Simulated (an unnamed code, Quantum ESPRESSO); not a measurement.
Records of electronic-structure calculations.

## Complex bands of MgTe, zinc blende type, lattice constant set to 6.539 Å

The structure is cubic, space group F-43m (No. 216). The conventional cell has a = 6.539 Å, b = 6.539 Å, c = 6.539 Å, α = 90.00°, β = 90.00°, γ = 90.00°. Nearest to Mg lie 4 Te at 2.83 Å. Nearest to Te lie 4 Mg at 2.83 Å. Farther neighbours and most contacts between anions are not listed.

```xyz
4
Lattice="4.6238 0.0000 0.0000 0.0000 4.6238 0.0000 0.0000 0.0000 6.5390" Properties=species:S:1:pos:R:3 pbc="T T T"
Mg    0.0000    0.0000    0.0000
Te    2.3119    0.0000    1.6347
Mg    2.3119    2.3119    3.2695
Te    0.0000    2.3119    4.9042
```

```yaml
method: plane-wave DFT, LDA, GBRV ultrasoft pseudopotentials (and 2 further levels or steps)
program: Quantum ESPRESSO 7.5 and the unnamed code
settings_of_one_run: cutoff 40 Ry, fixed occupations, nbnd 20, SCF threshold 1.00e-9 Ry, gbrv-lda-1.5 potentials, 6×6×4 k-mesh, mpi ranks 2, pools 2, omp threads 1
notes: The structure was built from a prototype and need not be the compound’s stable phase. A semilocal gap is too small, often by a third to a half and by more in narrow-gap crystals, so real barriers decay faster. Spin-orbit coupling is left out; depending on the atoms that carry the levels of interest, it can split and shift them by tens to hundreds of meV.
gap_on_the_scf_mesh: 2.04 eV
smallest_kappa_at_mid_gap_among_the_four_k_points_at_the_zone_centre: 0.147 Å⁻¹
peak_of_the_smallest_kappa_in_the_stop_band_at_the_zone_centre: 0.147 Å⁻¹
peak_of_the_smallest_kappa_in_the_stop_band_at_1_over_2_0: 0.255 Å⁻¹
peak_of_the_smallest_kappa_in_the_stop_band_at_1_over_2_1_over_2: 0.330 Å⁻¹
peak_of_the_smallest_kappa_in_the_stop_band_at_1_over_4_0: 0.275 Å⁻¹
energy_of_the_peak_at_the_zone_centre_over_the_highest_filled_level: 1.02 eV
peak_at_the_zone_centre_by_dft: 0.147 Å⁻¹
```

With a gap of 2.04 eV on the mesh, the smallest κ at mid-gap among the four k points, at the zone centre is 0.147 Å⁻¹ (LDA, GBRV ultrasoft). For a barrier with the Fermi level at mid-gap the slowest state found, at the zone centre, loses a factor of ten in probability every 7.8 Å or so.

Wall times in the study that this comes from, which may hold more runs than are used here (LDA, MgTe, 4 atoms), on shared hosts:

| program | run | k-mesh | cutoff | hardware | runs | wall time |
| --- | --- | --- | --- | --- | --- | --- |
| unnamed code | SCF and transmission | 6×6×4 | 420 eV | 2 threads of Arm Neoverse N1 | 1 | 68 s |

Each time is that of one step. Some steps read the files of earlier runs, which need not all be listed here.

[Logs are printed without paths, hosts, clocks, repeated set-up lines and the standing remarks that a program may print on its own settings, such as how far it seeks lower states.]

[Hosts, paths, dates, database ids (printed as entryN), source tags and the programs' standing remarks are cut or masked in the printed files.]

[Maps of the electrostatic potential energy from the unnamed code leave out the sawtooth potential of an applied field or a dipole correction, so their vacuum need not be flat; planar profiles and work functions include it.]
